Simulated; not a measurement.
# GaN (honeycomb monolayer): band edges against the vacuum level, part 2 of 2

How far do hybrids and GW move each band edge of GaN (honeycomb monolayer) on an absolute scale?

Density functionals and G0W0, plane waves, PAW, Coulomb interaction cut off across the vacuum. Known limits of the many-body steps: not at the basis limit; coarse mesh for a sheet; no spin-orbit coupling.

So far. Step 5 (PBE0, 9×9×1 mesh): The gap stands +1.97 eV against PBE. Step 6 (G0W0@PBE, 98 bands, 9×9×1 mesh): The gap on the mesh goes from 2.16 eV to 4.03 eV, a correction of +1.87 eV. Between the two edge states, bare exchange in place of the xc potential would open the gap by 7.77 eV, and correlation takes back 5.90 eV.

### Step 7. G0W0@PBE, 261 bands, 9×9×1 mesh

Level of this step: G0W0 on PBE, plane waves, PAW; PAW set soft_1.

Another rung: the empty bands reach about as high as the screening cutoff, so the two stay in balance.

input.yaml reads:

```yaml
crystal:
  lattice:
    - [3.2121602344, 0.0, 0.0]
    - [-1.6060801172, 2.781812364, 0.0]
    - [0.0, 0.0, 23.2]
  atoms:
    - { symbol: Ga, position: [0.3333333333, 0.6666666667, 0.4999998985] }
    - { symbol: "N", position: [0.6666666667, 0.3333333333, 0.5000001015] }
  periodic: [true, true, false]
kpoints:
  mp_grid: { grid: [9, 9, 1] }
hamiltonian:
  xc: pbe
  pseudopotentials: { kind: paw, paw: { folder: soft_1 } }
scf:
  occupations: { method: fixed }
gw:
  n_empty_bands: 252
  ecut_chi: 66.0
  qp_bands: [v2, c2]
  qp_kpoints: band_edges
  screening: { model: contour_deformation }
```

Started as:

```
> dft run input.yaml --threads 3 --pin off --max-ram 92160MiB --backend cuda --events-out ev --progress --plain --runs-dir out --devices 1 --max-vram 13GiB
```

Numbers of over 12 decimals in the logs are rounded to 6 here.

The program printed:

```text
[...]
GPUs: using 1 of 1 available (devices: 1).
[...]
GPU FFT provider: cuFFT
GPU libraries: cuBLAS 13.8.2, cuFFT 12.4.0, cuSOLVER 12.3.4
Crystal: 2 atoms, lattice volume = 207.307 Å³
Basis set: ecut = 420 eV, 4085 PW (Γ)
Bands: 13, of which v1, the nominal top of the filled ones, is band 9 counted from 1 (8 counted from 0)
Symmetry: 12 space group operations
[...]
10    11      1.5169    -8.8677    -3.9330   -14.1851  0.7543     2.9921     2.9012  root
    11     8     -9.5338   -20.0918     3.7840   -15.2597  0.7051   -10.6355   -10.5819  root
    11     9     -5.2936   -21.0767     3.0887   -17.0944  0.7402    -6.2082    -6.1872  root
    11    10     -0.2254    -5.2396    -3.4324    -9.6559  0.7966     0.7844     0.7584  root
    11    11      2.0874    -9.4951    -4.3282   -15.3099  0.7324     3.6834     3.5740  root ?
[key lines of the parts left out:]
SCF converged after 9 iterations
Free energy (F): -4167.211753 eV
Fermi energy:    -5.293605 eV
```

Elapsed: 21 s, on 1 × NVIDIA H100 80GB HBM3 (shared by 6 runs) with 3 threads of AMD EPYC 7R13 (Zen 3), shared host; peak memory 1.4 GiB.

This step gave:

| Quantity | Value |
| --- | --- |
| bands summed | 261 |
| plane waves in the screening matrix | 247 |
| G0W0 gap on the mesh | 4.132 eV |
| k of the valence top | 0.3333, 0.3333, 0 |
| k of the conduction bottom | 0, 0, 0 |
| starting gap on the mesh | 2.155 eV |
| least direct G0W0 gap on the computed points | 4.407 eV |

Against the run with 9×9×1 mesh, 89 empty bands, screening to 33 eV, PAW set soft_1 files, the gap moves by +0.10 eV.

### Step 8. G0W0@PBE, 552 bands, 9×9×1 mesh

Edit input.yaml of step 7 so:

```diff
@@ -16,5 +16,6 @@
   occupations: { method: fixed }
+  convergence: { dr2_threshold: 1.0e-10 }
 gw:
-  n_empty_bands: 252
-  ecut_chi: 66.0
+  n_empty_bands: 543
+  ecut_chi: 110.0
   qp_bands: [v2, c2]
```

The program printed:

```text
[...]
GPUs: using 1 of 1 available (devices: 1).
[...]
GPU FFT provider: cuFFT
GPU libraries: cuBLAS 13.8.2, cuFFT 12.4.0, cuSOLVER 12.3.4
Crystal: 2 atoms, lattice volume = 207.307 Å³
Basis set: ecut = 420 eV, 4085 PW (Γ)
Bands: 13, of which v1, the nominal top of the filled ones, is band 9 counted from 1 (8 counted from 0)
Symmetry: 12 space group operations
[...]
1    11     -0.3595    -2.5770    -1.5535    -4.7098  0.8664     0.2252     0.2197  root
[...]
11     8     -9.5341   -20.0918     3.6091   -15.2597  0.7036   -10.8335   -10.7572  root
    11     9     -5.2940   -21.0769     2.8851   -17.0944  0.7359    -6.4244    -6.3913  root
    11    10     -0.2256    -5.2395    -3.5395    -9.6559  0.7979     0.6709     0.6512  root
    11    11      2.0871    -9.4951    -4.5185   -15.3101  0.7318     3.4640     3.3836  root
[key lines of the parts left out:]
SCF converged after 12 iterations
Free energy (F): -4167.211753 eV
Fermi energy:    -5.293962 eV
```

Run time: 31 s. Hardware: 1 × NVIDIA H100 80GB HBM3 (shared by 6 runs) with 3 threads; peak memory 2.3 GiB.

This step gave:

- bands summed: 552
- plane waves in the screening matrix: 549
- G0W0 gap on the mesh: 4.248 eV
- k of the valence top: 0.3333, 0.3333, 0
- k of the conduction bottom: 0, 0, 0
- starting gap on the mesh: 2.156 eV
- least direct G0W0 gap on the computed points: 4.551 eV

Against the run with 9×9×1 mesh, 252 empty bands, screening to 66 eV, PAW set soft_1 files, the gap moves by +0.12 eV.

### Step 9. G0W0@PBE, 1006 bands, 9×9×1 mesh

Edit input.yaml of step 8 so:

```diff
@@ -16,6 +16,5 @@
   occupations: { method: fixed }
-  convergence: { dr2_threshold: 1.0e-10 }
 gw:
-  n_empty_bands: 543
-  ecut_chi: 110.0
+  n_empty_bands: 997
+  ecut_chi: 165.0
   qp_bands: [v2, c2]
```

The program printed:

```text
[...]
GPUs: using 1 of 1 available (devices: 1).
[...]
GPU FFT provider: cuFFT
GPU libraries: cuBLAS 13.8.2, cuFFT 12.4.0, cuSOLVER 12.3.4
Crystal: 2 atoms, lattice volume = 207.307 Å³
Basis set: ecut = 420 eV, 4085 PW (Γ)
Bands: 13, of which v1, the nominal top of the filled ones, is band 9 counted from 1 (8 counted from 0)
Symmetry: 12 space group operations
[...]
1    11     -0.3594    -2.5768    -1.5994    -4.7094  0.8660     0.1783     0.1738  root
[...]
11     8     -9.5338   -20.0918     3.4913   -15.2597  0.7020   -10.9689   -10.8746  root
    11     9     -5.2936   -21.0767     2.7423   -17.0944  0.7330    -6.5773    -6.5336  root
    11    10     -0.2254    -5.2396    -3.5935    -9.6559  0.7980     0.6138     0.5973  root
    11    11      2.0874    -9.4951    -4.6384   -15.3099  0.7298     3.3237     3.2639  root
[key lines of the parts left out:]
SCF converged after 9 iterations
Free energy (F): -4167.211753 eV
Fermi energy:    -5.293605 eV
```

Elapsed: 2.1 min, on 1 × NVIDIA H100 80GB HBM3 (shared by 6 runs) with 3 threads; peak memory 4.4 GiB.

Numbers from this step:

```yaml
bands_summed: 1006
plane_waves_in_the_screening_matrix: 1015
g0w0_gap_on_the_mesh: 4.298 eV
k_of_the_valence_top: 0.3333, 0.3333, 0
k_of_the_conduction_bottom: 0, 0, 0
starting_gap_on_the_mesh: 2.155 eV
least_direct_g0w0_gap_on_the_computed_points: 4.627 eV
```

Against the run with 9×9×1 mesh, 543 empty bands, screening to 110 eV, PAW set soft_1 files, the gap moves by +0.05 eV.

### Step 10. Edges on one scale

Energies in eV below the vacuum level of the top face. Times are wall times on 1 × NVIDIA H100 80GB HBM3 (shared by 6 runs) with 3 threads of AMD EPYC 7R13 (Zen 3), shared host, good to a factor of about two.

```tsv
level	mesh	ionisation potential	electron affinity	difference	time
PBE	9×9×1	5.29	3.14	2.16	8.6 s
r2SCAN	9×9×1	5.54	2.96	2.58	10 s
HSE06	9×9×1	6.00	2.60	3.41	17 s
PBE0	9×9×1	6.40	2.27	4.13	20 s
G0W0@PBE, 98 bands	9×9×1	6.01	1.99	4.03	16 s
G0W0@PBE, 261 bands	9×9×1	6.19	2.06	4.13	21 s
G0W0@PBE, 552 bands	9×9×1	6.39	2.14	4.25	31 s
G0W0@PBE, 1006 bands	9×9×1	6.53	2.24	4.30	2.1 min
```

### Step 11. Summary of results

* PBE: IP 5.29 eV, EA 3.14 eV
* r2SCAN: IP 5.54 eV, EA 2.96 eV
* HSE06: IP 6.00 eV, EA 2.60 eV
* PBE0: IP 6.40 eV, EA 2.27 eV
* G0W0@PBE, 1006 bands (short of the band limit): IP 6.53 eV, EA 2.24 eV
* estimated G0W0 limit: IP 6.71 eV, EA 2.35 eV
* known limits: not at the basis limit; coarse mesh for a sheet; no spin-orbit coupling

**Reading.** From 98 to 1006 bands the ionisation potential grows by +0.52 eV while the gap changes by +0.27 eV. A line in one over the bands estimates limits of 6.71 eV and 2.35 eV; the pair below gives 6.57 eV for the first, so the estimate is still climbing and is likely low. Against PBE, G0W0 at that limit moves the valence edge by −1.41 eV and the conduction edge by +0.79 eV. Absolute G0W0 levels, the valence edge above all, usually converge more slowly with bands than the gap, and all values hold for this one mesh. The mesh in the plane is coarse for a sheet; gap and any exciton binding can still move on denser ones. The many-body steps are scalar-relativistic: spin-orbit coupling is not in them.

[Paths, hosts, dates, memory and timing lines, banners, echoed tables and standing remarks are left out of the program output.]

[Logs are printed without paths, hosts, clocks, repeated set-up lines and the standing remarks that a program may print on its own settings, such as how far it seeks lower states.]

[Runs of the session that timed out or met a known fault of the program may be left out.]

[Cells called generated may have been cut or substituted from an entry of the Crystallography Open Database or the Materials Project.]

[Hosts, paths, dates, database ids (printed as entryN), source tags and the programs' standing remarks are cut or masked in the printed files.]
